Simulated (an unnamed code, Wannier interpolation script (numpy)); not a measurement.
# 1T VSSe monolayer: anomalous Hall and Nernst conductivities from Wannier functions

Aim: the intrinsic anomalous Hall and Nernst conductivities of 1T VSSe monolayer, and how far they are converged.

Calculated with the unnamed code; PBE with U = 1 eV on V, plane waves, spinors with spin–orbit coupling; Wannier interpolation.

Most raw output is cut from this account.

## (1) The starting structure

The cell holds 3 atoms: 1 V, 1 S and 1 Se. Cell: a = 3.643 Å, b = 3.643 Å, c = 16.060 Å, α = 90.0°, β = 90.0°, γ = 120.0°. own sheet built from covalent radii, 13 A of vacuum; start for a relaxation. Vacuum lies along c.

Structure file:

```cif
data_structure
_symmetry_space_group_name_H-M 'P 1'
_symmetry_Int_Tables_number 1
_cell_length_a 3.6427
_cell_length_b 3.6427
_cell_length_c 16.0600
_cell_angle_alpha 90.000
_cell_angle_beta 90.000
_cell_angle_gamma 120.000
_cell_volume 184.55
loop_
_atom_site_label
_atom_site_type_symbol
_atom_site_fract_x
_atom_site_fract_y
_atom_site_fract_z
_atom_site_occupancy
V1 V 0.00000 0.00000 0.50519 1
S2 S 0.33333 0.66667 0.59258 1
Se3 Se 0.66667 0.33333 0.40222 1
```

 

## (2) Coarse relaxation

The built sheet is only a guess, so atoms and in-plane cell are relaxed first, cheaply: no spin–orbit coupling and a coarse mesh. The height of the cell is held.

The input, input.yaml:

```yaml
crystal:
  lattice:
    - [3.64266, 0.0, 0.0]
    - [-1.82133, 3.154636, 0.0]
    - [0.0, 0.0, 16.06]
  atoms:
    - { symbol: V, position: [0.0, 0.0, 0.50519332], spin: 2.0 }
    - { symbol: S, position: [0.33333333, 0.66666667, 0.59258443] }
    - { symbol: Se, position: [0.66666667, 0.33333333, 0.40222225] }
magnetization:
  spin_polarized: true
kpoints:
  mp_grid: { grid: [5, 5, 1] }
scf:
  occupations: { method: fermi_dirac, width: 0.05 }
  max_iter: 100
hamiltonian:
  xc: pbe
relax:
  adjacent_minimum: "off"
  f_tol: 0.05
  max_steps: 40
  cell: { fix: [c, alpha, beta] }
```

Run with:

```console
$ dft run input.yaml --threads 4 --pin off --max-ram 10240MiB --backend cpu --events-out ev --progress --plain --runs-dir out
```

Elapsed: 12 s, on 4 threads of Arm Neoverse V1, shared host; peak memory 0.48 GiB; 44 s of CPU time.

The steps of the relaxation:

| step | energy less that of the first step (eV) | largest force component (eV/Å) | pressure (GPa) | volume (Å³) |
| --- | --- | --- | --- | --- |
| 1 | 0.0000 | 1.5639 | -4.60 | 184.55 |
| 2 | -0.4424 | 1.4138 | 0.55 | 167.19 |
| 3 | -0.6571 | 0.1196 | -0.91 | 155.85 |
| 4 | -0.6404 | 0.4726 | 0.64 | 140.99 |
| 5 | -0.6890 | 0.0623 | -0.09 | 149.30 |
| 6 | -0.6896 | 0.0033 | 0.00 | 148.48 |
| 7* | -0.6879 | 0.0041 | 0.00 | 148.48 |

Relaxation steps marked * repeat the geometry before them on a plane-wave basis chosen anew for their cell, so energy and pressure can jump there. Relaxation step 4 was tried and not accepted.

Forces are held to the 6 operations that the run works with; a distortion that breaks them can't arise in this run.

| cell as run | before | after | change |
| --- | --- | --- | --- |
| a (Å) | 3.643 | 3.267 | -10.3 % |
| b (Å) | 3.643 | 3.267 | -10.3 % |

Final coordinates:

```xyz
3
Lattice="3.2674 0.0000 0.0000 -1.6337 2.8297 0.0000 0.0000 0.0000 16.0600" Properties=species:S:1:pos:R:3
V     0.0000    0.0000    8.1136
S     0.0000    1.8864    9.5096
Se    1.6337    0.9432    6.4668
```

## (3) Relaxation

A finer mesh and a tighter force limit carry the relaxation on; a new start also renews the basis for the changed cell.

input.yaml, the sections that differ from step 2:

```yaml
crystal:
  lattice:
    - [3.2674064113, 0.0, 0.0]
    - [-1.6337032056, 2.8296569567, 0.0]
    - [0.0, 0.0, 16.06]
  atoms:
    - { symbol: V, position: [0.0, 0.0, 0.5052067367], spin: 2.0 }
    - { symbol: S, position: [0.3333333333, 0.6666666667, 0.5921267913] }
    - { symbol: Se, position: [0.6666666667, 0.3333333333, 0.4026664719] }
kpoints:
  mp_grid: { grid: [8, 8, 1] }
relax:
  adjacent_minimum: "off"
  f_tol: 0.01
  max_steps: 60
  cell: { fix: [c, alpha, beta] }
# magnetization, scf, hamiltonian: as in step 2
```

Elapsed: 9.1 s, on 4 threads; peak memory 0.46 GiB.

Little changed from the start: no atom moved by 0.005 Å and no cell edge by 0.1 %.

The relaxations use PAW potentials, the runs below norm-conserving ones.

## (4) The state with spin–orbit coupling

Without spin–orbit coupling the anomalous Hall conductivity of a collinear magnet vanishes, so the run uses two-component states. It also sets the energy scale for the windows of the Wannier step. With the coupling on, the direction of the moments lowers the symmetry and decides which components may be finite. A path through the zone is solved too, as a test for the model.

Starting order: parallel moments, majority spin along (0.00, 0.00, 1.00).

The input, input.yaml:

```yaml
crystal:
  lattice:
    - [3.2687645973, 0.0, 0.0]
    - [-1.6343822986, 2.8308331803, 0.0]
    - [0.0, 0.0, 16.06]
  atoms:
    - { symbol: V, position: [0.0, 0.0, 0.5050127368], spin: 2.0, spin_axis: [0.0, 0.0, 1.0] }
    - { symbol: S, position: [0.3333333333, 0.6666666667, 0.5920975898] }
    - { symbol: Se, position: [0.6666666667, 0.3333333333, 0.4028896732] }
kpoints:
  mp_grid: { grid: [7, 7, 1] }
  band_path:
    path:
      - [0.0, 0.0, 0.0]
      - [0.5, 0.0, 0.0]
      - [0.3333333333, 0.3333333333, 0.0]
      - [0.0, 0.0, 0.0]
    npoints: 15
scf:
  occupations: { method: fermi_dirac, width: 0.05 }
  n_extra_bands: 13
  max_iter: 120
hamiltonian:
  xc: pbe
  pseudopotentials: { kind: nc_fr }
  hubbard: { sites: [{ species: V, l: d, u_eff: 1.0 }], double_counting: fll }
magnetization:
  noncollinear: true
  spin_orbit: true
basis:
  ecutwfc: 940.0
output:
  write_bands: true
  eigenvalues: true
checkpoint:
  write: ck
```

Wall time 87 s (4 threads); peak memory 2.6 GiB; 5.7 min of CPU time.

This step gave:

| Item | Value |
| --- | --- |
| Fermi energy | 0.7249 eV |
| magnetization | 1.029 μB |

Spin moment about the atom, smooth weight 0.5 Å wide by atom:

| atom | x (μB) | y (μB) | z (μB) | size |
| --- | --- | --- | --- | --- |
| V1 | 0.00 | 0.00 | 1.07 | 1.07 |
| S2 | 0.00 | 0.00 | -0.03 | 0.03 |
| Se3 | 0.00 | 0.00 | -0.10 | 0.10 |

The run ends ferromagnetic, in the typed pattern.

The cutoff lies under the one recommended for these potentials, to save time; total energies need not be converged at it.

## (5) Topological invariants

The run restarts from the converged density, follows the filled states over planes of the zone, and reads parities where the symmetry of the state allows it.

Changes to input.yaml since step 4:

```diff
@@ -11,9 +11,2 @@
   mp_grid: { grid: [7, 7, 1] }
-  band_path:
-    path:
-      - [0.0, 0.0, 0.0]
-      - [0.5, 0.0, 0.0]
-      - [0.3333333333, 0.3333333333, 0.0]
-      - [0.0, 0.0, 0.0]
-    npoints: 15
 scf:
@@ -31,6 +24,5 @@
   ecutwfc: 940.0
+checkpoint:
+  read: ck
 output:
-  write_bands: true
-  eigenvalues: true
-checkpoint:
-  write: ck
+  topological_invariants: true
```

Wall time 87 s (4 threads); peak memory 2.6 GiB; 5.2 min of CPU time.

Planes of the zone:

| normal | place | result |
| --- | --- | --- |
| b3 | centre | bands touch or are unresolved |

The lowest 35 bands and the next ones touch, or come too close for this mesh to tell, so no index of the whole zone is read.

## (6) The Wannier set

The dense sums are done on a tight-binding model made from this coarse mesh. The frozen window covers the Fermi energy, where the model has to be best; the outer window reaches high to give the trial orbitals states to project on.

Trial orbitals: V 4s, V 3d, S 3s, S 3p, Se 4s and Se 4p (28 spinor functions). The windows are counted from the Fermi energy of the run before: outer to 11.8 eV above it, frozen to 3.0 eV.

input.yaml, the sections that differ from step 5:

```yaml
checkpoint:
  read: ck
  post_process_only: true
output:
  wannier:
    kmesh: [5, 5, 1]
    projections:
      - { species: V, l: s, shell: 4 }
      - { species: V, l: d, shell: 3 }
      - { species: S, l: s, shell: 3 }
      - { species: S, l: p, shell: 3 }
      - { species: Se, l: s, shell: 4 }
      - { species: Se, l: p, shell: 4 }
    seedname: w
    disentanglement:
      window: [-14.04, 12.49]
      frozen_window: [-14.04, 3.72]
      conv_tol: 1.0e-07
      mix: 0.5
    minimise: true
    conv_tol: 1.0e-05
    max_iter: 1500
    write_tb: true
    ahc: { kmesh: [15, 15, 1], sigma_tolerance_s_per_cm: 25.0 }
# crystal, kpoints, scf, hamiltonian, magnetization, basis: as in step 5
```

Run time: 68 s. Hardware: 4 threads; peak memory 1.8 GiB; 4.4 min of CPU time.

This step gave:

- gauge-invariant spread: 30.15 Å²
- total spread: 35.37 Å²
- line searches of the spread: 227
- subspace iterations: 176
- mean miss of frozen states between mesh points: 0.004594 eV

w.ahc.toml

```text
mesh = [15, 15, 1]
sigma_tolerance_s_per_cm = 25.0
# the errors of sigma are of its sum over the zone: they say nothing of the Wannier model that is summed
dis_n_iter = 176
dis_converged = true
minimise_n_iter = 227
minimise_converged = true
minimise_end = "settled"
b_vectors_match_mmn = true
fermi_source = "both-meshes"

[[fermi]]
fermi_ev = 0.7350
sigma_source = "wannier-interpolation"
sigma_s_per_cm = [-0.0170, 0.0849, 61.0061]

[fermi.scan]
fermi_ev = 0.7350
bz_sum = "stratified"
sigma_s_per_cm = [-0.0170, 0.0849, 61.0061]
sigma_error_s_per_cm = [0.2773, 0.2012, 3.5992]
stratified_sigma_s_per_cm = [-0.0170, 0.0849, 61.0061]
stratified_standard_error_s_per_cm = [0.2773, 0.2012, 3.5992]
near_crossing_error_s_per_cm = 4.6256
filled_states_min_max = [15, 18]
cells_refined = 0

[fermi.scan.terms_ang2]
omega_bar = [0.0000, -0.0000, -0.0018]
d_a = [0.0000, -0.0005, -0.0000]
d_d = [0.0000, 0.0000, -0.3705]
```

The run warns that some states missed the solver's threshold; the test on the path below shows whether that reached the model.

## (7) Sums over the zone

Now the model is summed over the zone. Several meshes show the convergence; the finer ones use the symmetry of the state to skip equivalent points.

A script picks the subspace from the projections, lowers the spread by a short descent, and takes spin and orbital operators from the orthonormalised projections. Pairs of states closer than 0.02 eV are damped in the spin and orbital sums (the key broadening serves the optics alone). Meshes are rounded to multiples of the Wannier mesh, and the results are averaged over the point group, which imposes its zeros and equalities. The tops of the windows are set anew from the energies on the Wannier mesh. The cell holds 16.1 Å along the normal, vacuum included. Logs give S/cm of that cell; tables and results give the sheet's conductance, and components with a current or field along the normal have no meaning. The axis is that of the majority spin, which the programs print as a positive magnetization.

The input, berry.in:

```
seed = w
model = projections
fermi_energy = 0.72486
temperature = 100
threads = 4
electrons = 17
moments = 0.000 -0.000 1.066  -0.000 0.000 -0.025  -0.000 0.000 -0.103
meshes = 60 60 1  125 125 1  185 185 1
reduce_mesh = true
outer_window = -14.04 12.18
frozen_window = -14.04 3.72
subspace_iterations = 15
spread_steps = 150
start = atomic
broadening = 0.2
plane = -0.5 -0.5 -0.0  1 0 0  0 1 0
plane_points = 61
node_window = 0.2
node_mesh = 14
tight_binding_limit = true
bands_file = bands.tsv
path = 0 0 0  0.5 0 -0  0.33333333 0.33333333 0  0 0 0
check_window = 1.5
```

Run with:

```console
$ python berry.py berry.in
```

Run time: 12 s. Hardware: 4 threads; peak memory 0.14 GiB; 31 s of CPU time.

Counting electrons on the dense mesh moves the Fermi energy by +78 meV from the typed one; the mesh and smearing of the self-consistent run and the miss of the model all enter. All sums of the script use the moved value.

The model follows the run's bands within 1.5 eV of the Fermi energy to 11 meV r.m.s. and 41 meV at worst, inside the 50 and 400 meV that were set as limits.

Wannier model against the run's bands. Electronic bands along the path, in eV, zero at the Fermi level of the self-consistent run; # counts the bands kept:

| point | #10 | #11 | #12 | #13 | #14 | #15 | #16 | #17 |
| --- | --- | --- | --- | --- | --- | --- | --- | --- |
| Γ | -0.93 | -0.48 | 0.42 | 0.58 | 0.66 | 0.75 | 0.76 | 0.80 |
| 0.47 of the way | -1.66 | -1.45 | -0.92 | -0.80 | 0.36 | 0.52 | 0.71 | 1.68 |
| M | -2.53 | -1.34 | -1.21 | -1.12 | 0.02 | 0.08 | 0.48 | 1.74 |
| 0.47 of the way | -2.61 | -2.50 | -2.48 | -0.47 | 0.19 | 0.37 | 0.77 | 1.76 |
| K | -2.94 | -2.80 | -2.75 | -0.04 | 0.14 | 0.21 | 1.63 | 1.70 |
| 0.47 of the way | -2.17 | -1.74 | -1.63 | -0.63 | 0.16 | 0.61 | 0.90 | 1.34 |
| Γ | -0.93 | -0.48 | 0.42 | 0.58 | 0.66 | 0.75 | 0.76 | 0.80 |

The same for DFT:

| point | #10 | #11 | #12 | #13 | #14 | #15 | #16 | #17 |
| --- | --- | --- | --- | --- | --- | --- | --- | --- |
| Γ | -0.93 | -0.48 | 0.42 | 0.58 | 0.66 | 0.75 | 0.76 | 0.80 |
| M | -2.49 | -1.34 | -1.21 | -1.13 | 0.02 | 0.08 | 0.51 | 1.74 |
| K | -2.95 | -2.79 | -2.79 | -0.04 | 0.13 | 0.19 | 1.62 | 1.66 |
| Γ | -0.93 | -0.48 | 0.42 | 0.58 | 0.66 | 0.75 | 0.76 | 0.80 |

On the meshes from coarse to fine the Hall conductance at 100 K reads 0.213, 0.271 and 0.251 e²/h. The last step changes it by about 8 %.

On the meshes from coarse to fine the spin Hall component z:xy at 100 K reads 0.137, 0.136 and 0.138 (hbar/e) e²/h. The last step changes it by about 2 %, so at the Fermi energy the sum has settled for this model.

T = 100 K, mesh [185, 185, 1]. Anomalous Hall conductivity, xy against shift of the Fermi energy, zero at the neutral filling:

| shift of the Fermi energy (eV) | anomalous Hall conductivity, xy (e²/h) |
| --- | --- |
| -1.50 | -0.001 |
| -1.35 | 2.59 |
| -1.20 | 0.219 |
| -1.05 | 0.492 |
| -0.95 | 0.3 |
| -0.80 | 0.704 |
| -0.65 | 0.103 |
| -0.50 | 0.246 |
| -0.35 | 0.275 |
| -0.20 | 0.293 |
| -0.05 | 0.285 |
| 0.00 | 0.251 |
| 0.05 | 0.258 |
| 0.20 | 1.36 |
| 0.35 | -0.045 |
| 0.50 | -0.779 |
| 0.65 | -0.441 |
| 0.80 | 0.707 |
| 0.95 | -0.114 |
| 1.05 | -0.196 |
| 1.20 | -0.294 |
| 1.35 | -0.438 |
| 1.50 | -0.3 |

T = 100 K, mesh [185, 185, 1]. Table of spin Hall conductivity, z:xy by shift of the Fermi energy, zero at the neutral filling:

shift of the Fermi energy (eV), spin Hall conductivity, z:xy ((hbar/e) e²/h) and a bar from the least value:
```
    -1.50      0.047 ######################
    -1.35     -0.778 
    -1.20      0.002 #####################
    -1.05     -0.001 #####################
    -0.95      0.037 ######################
    -0.80      0.099 #######################
    -0.65      0.048 ######################
    -0.50      0.067 ######################
    -0.35      0.082 #######################
    -0.20      0.110 ########################
    -0.05      0.141 ########################
     0.00      0.138 ########################
     0.05      0.139 ########################
     0.20     -0.444 #########
     0.35      0.098 #######################
     0.50      0.349 ##############################
     0.65      0.268 ############################
     0.80      0.327 #############################
     0.95     -0.056 ###################
     1.05     -0.096 ##################
     1.20     -0.143 #################
     1.35     -0.209 ###############
     1.50     -0.173 ################
```

Sign(Ω) log10(1 + |Ω|/Å²), Ω along z of the filled states over k along [1.0, 0.0, 0.0] and k along [0.0, 1.0, 0.0].

Values, 12 rows by 16 columns, each cell a mean:
```
 0.01 -0.19 -0.20  0.02  0.16 -0.15 -0.24 -0.22  0.25  0.22 -0.03 -0.59 -0.79 -0.34  0.05  0.16
 0.06 -0.14 -0.12 -0.17 -0.22 -0.21 -0.10  0.01 -0.12  0.16 -0.03 -0.60 -1.04 -0.90 -0.52 -0.06
-0.12  0.11 -0.11 -0.09 -0.13 -0.32 -0.20  0.00 -0.15  0.04  0.10 -0.53 -1.05 -1.00 -1.02 -0.66
-0.28  0.17  0.27  0.13  0.06  0.08  0.04  0.13 -0.04  0.14  0.27  0.00 -0.42 -0.56 -0.57 -0.55
 0.11  0.18  0.25  0.35  0.18  0.16  0.33  0.23  0.13  0.14  0.36  0.26  0.16  0.10  0.05  0.05
 0.12 -0.17 -0.15 -0.04  0.06  0.14 -0.33 -0.62 -0.51  0.09  0.08  0.01 -0.05  0.00  0.10  0.34
-0.41 -0.21 -0.11 -0.04 -0.02  0.14  0.26 -0.46 -0.68 -0.33  0.24  0.05 -0.03  0.06  0.08 -0.20
-0.16 -0.15 -0.18 -0.20 -0.27 -0.33 -0.01  0.29  0.11  0.19  0.22 -0.06 -0.34 -0.27 -0.22 -0.20
 0.49  0.54  0.52  0.37 -0.04 -0.27 -0.17  0.10  0.05  0.11  0.10  0.02 -0.16 -0.28 -0.20  0.20
 0.61  1.07  1.20  1.11  0.49 -0.16 -0.11  0.05 -0.09  0.17  0.33  0.09 -0.02  0.02 -0.17  0.05
-0.04  0.49  1.01  1.16  0.58 -0.06 -0.24 -0.02 -0.14  0.04  0.20  0.21  0.13  0.00  0.03 -0.17
-0.26 -0.15  0.27  0.77  0.55 -0.07 -0.31 -0.41  0.10  0.16  0.08 -0.23 -0.07  0.12  0.08 -0.04
```
Columns: k along [1.0, 0.0, 0.0] from -0.5 to 0.5; rows upwards: k along [0.0, 1.0, 0.0] from -0.5 to 0.5.

## (8) A second gauge

The Hall conductivity doesn't hang on the choice of functions if both span the same states, so a second set is a check.

The input, berry.in:

```
seed = w
model = tb_file
fermi_energy = 0.72486
temperature = 100
threads = 4
electrons = 17
moments = 0.000 -0.000 1.066  -0.000 0.000 -0.025  -0.000 0.000 -0.103
meshes = 60 60 1  125 125 1
all_quantities = false
reduce_mesh = true
bands_file = bands.tsv
path = 0 0 0  0.5 0 -0  0.33333333 0.33333333 0  0 0 0
check_window = 1.5
```

Run with:

```console
$ python berry.py berry.in
```

It took 2.1 s on 4 threads; peak memory 0.1 GiB.

Read from the output:

```
miss along the path near the Fermi energy, r.m.s. : 0.01485 eV
total spread                                      : 35.37 Å²
```

On the same mesh the Hall value goes from 0.271 to 0.229 e²/h, a change of 15 %, so this choice matters. The Nernst value goes from -0.071 to 0.11 nA/K.

## (9) A changed input

One choice of the model is changed to see whether the results hang on it: neither subspace iterations nor spread descent (projections alone).

Changes to berry.in since step 8:

```diff
@@ -1,3 +1,3 @@
 seed = w
-model = tb_file
+model = projections
 fermi_energy = 0.72486
@@ -8,4 +8,9 @@
 meshes = 60 60 1  125 125 1
-all_quantities = false
 reduce_mesh = true
+outer_window = -14.04 12.18
+frozen_window = -14.04 3.72
+start = atomic
+broadening = 0.2
+spread_steps = 0
+subspace_iterations = 0
 bands_file = bands.tsv
```

Run with:

```console
$ python berry.py berry.in
```

It took 3.9 s on 4 threads; peak memory 0.13 GiB.

This step gave:

```
gauge-invariant spread                             : 35.47 Å²
miss along the path near the Fermi energy, r.m.s.  : 0.01251 eV
miss along the path near the Fermi energy, largest : 0.06599 eV
total spread                                       : 47.28 Å²
```

On the same mesh the Hall value goes from 0.271 to 0.223 e²/h, a change of 18 %, so this choice matters. The Nernst value goes from -0.071 to -0.082 nA/K.

## (10) A variant

One choice of the model is changed to see whether the results hang on it: a higher frozen window.

Changes to berry.in since step 9:

```diff
@@ -10,7 +10,7 @@
 outer_window = -14.04 12.18
-frozen_window = -14.04 3.72
+subspace_iterations = 15
+spread_steps = 150
 start = atomic
 broadening = 0.2
-spread_steps = 0
-subspace_iterations = 0
+frozen_window = -14.04 5.10
 bands_file = bands.tsv
```

Run with:

```console
$ python berry.py berry.in
```

Run time: 6.4 s. Hardware: 4 threads; peak memory 0.13 GiB; 15 s of CPU time.

Numbers from this step:

- gauge-invariant spread: 33.30 Å²
- miss along the path near the Fermi energy, r.m.s.: 0.01977 eV
- miss along the path near the Fermi energy, largest: 0.1339 eV
- total spread: 41.44 Å²

On the same mesh the Hall value goes from 0.271 to 0.272 e²/h, a change of 0.32 %, so on this mesh it hardly hangs on this choice. The Nernst value goes from -0.071 to -0.055 nA/K.

## (11) A check by hand

The log gives 60.5 S/cm for a cell 16.06 Å high. A sheet's conductance is that value times the height: 60.5 S/cm × 16.06×10⁻⁸ cm = 0.971×10⁻⁵ S. One quantum is e²/h = 3.874×10⁻⁵ S, so the sheet carries 0.251 e²/h, whatever the vacuum.

## (12) Results

```json
{"state": "ferromagnetic", "anomalous Hall conductivity at 100 K, σ_xy": "0.251 e²/h", "anomalous Nernst conductivity at 100 K": "0.022 nA/K, in doubt", "spin Hall conductivity z:xy (spin:current,field) at 100 K": "0.138 (hbar/e) e²/h", "Wannier functions": "28, miss along the path 11 meV r.m.s. near the Fermi energy"}
```

What this shows: At 100 K the intrinsic Hall conductivity of the sheet is 0.251 e²/h. The spin Hall conductivity z:xy is 0.138 (hbar/e) e²/h. Two sets of Wannier functions give Hall values 15 % apart on the same mesh. In doubt: the Nernst value (not converged in the mesh). A shift of the Fermi energy by ±0.1 eV moves the largest component between 0.251 and 0.574 e²/h, so doping, disorder or another functional can change it much. The curvature on the map reaches about 148 Å². In the results only the spin Hall component with the spin along the moments is given; where spin–orbit splittings are small, it also hangs on the damping of close pairs (0.02 eV here). Only the intrinsic part is computed; wherever there are carriers, scattering adds side-jump and skew parts of either sign. The typed magnetic state was kept; it was not shown to be the lowest, and a real sample may order otherwise.

[Logs and program files are shortened in this print: banners, set-up blocks, solver, clock and traceback lines can be left out without a mark of their own.]

[Logs are printed without paths, hosts, clocks, repeated set-up lines and the standing remarks that a program may print on its own settings, such as how far it seeks lower states.]

[Hosts, paths, dates, database ids (printed as entryN), source tags and the programs' standing remarks are cut or masked in the printed files.]

[Where a cell is said to come from a database of computed structures, the database is the Materials Project.]

[Lattice constants of own cells that a recipe calls measured were typed without a cited source.]
